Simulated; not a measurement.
# Calculated records

## Work function of W(100): what the settings cost and change

The cell holds 7 atoms: 7 W. Its edges and angles: a = 3.160 Å, b = 3.160 Å, c = 27.480 Å, α = 90.0°, β = 90.0°, γ = 90.0°. Vacuum lies along c.

```
method                                               : plane-wave DFT, PBE, built-in PAW (and 8 further levels or steps)
program                                              : unnamed code
settings of one run                                  : metal W, face 100, setting PBE, built-in PAW (420 eV)
cost                                                 : 11 runs, 36 min in all on 2 threads of Arm Neoverse N1, shared host (the runs of this entry)
notes                                                : The program’s warnings: xc potential rough in thin density. The ladder’s slabs use the tabulated experimental lattice constant (two decimals; a low-temperature value for the alkali metals).
work function, PBE, built-in PAW (420 eV)              : 4.206 eV
work function, LDA, built-in PAW (420 eV)              : 4.497 eV
work function, RPBE, built-in PAW (420 eV)             : 4.052 eV
work function, r2SCAN, built-in PAW (500 eV)           : 4.167 eV
work function, LDA, norm-conserving (952 eV)         : 4.498 eV
work function, PBE, all layers relaxed               : 4.116 eV
work function, PBE with spin-orbit coupling (420 eV) : 4.222 eV
```

PBE on the default files gives 4.21 eV, and the settings tried spread the value from 4.05 to 4.50 eV. At one geometry LDA lies 0.29 eV above PBE.

[Logs are printed without paths, hosts, clocks, repeated set-up lines and the standing remarks that a program may print on its own settings, such as how far it seeks lower states.]

[Hosts, paths, dates, database ids (printed as entryN), source tags and the programs' standing remarks are cut or masked in the printed files.]

[Maps of the electrostatic potential energy from the program leave out the sawtooth potential of an applied field or a dipole correction, so their vacuum need not be flat; planar profiles and work functions include it.]
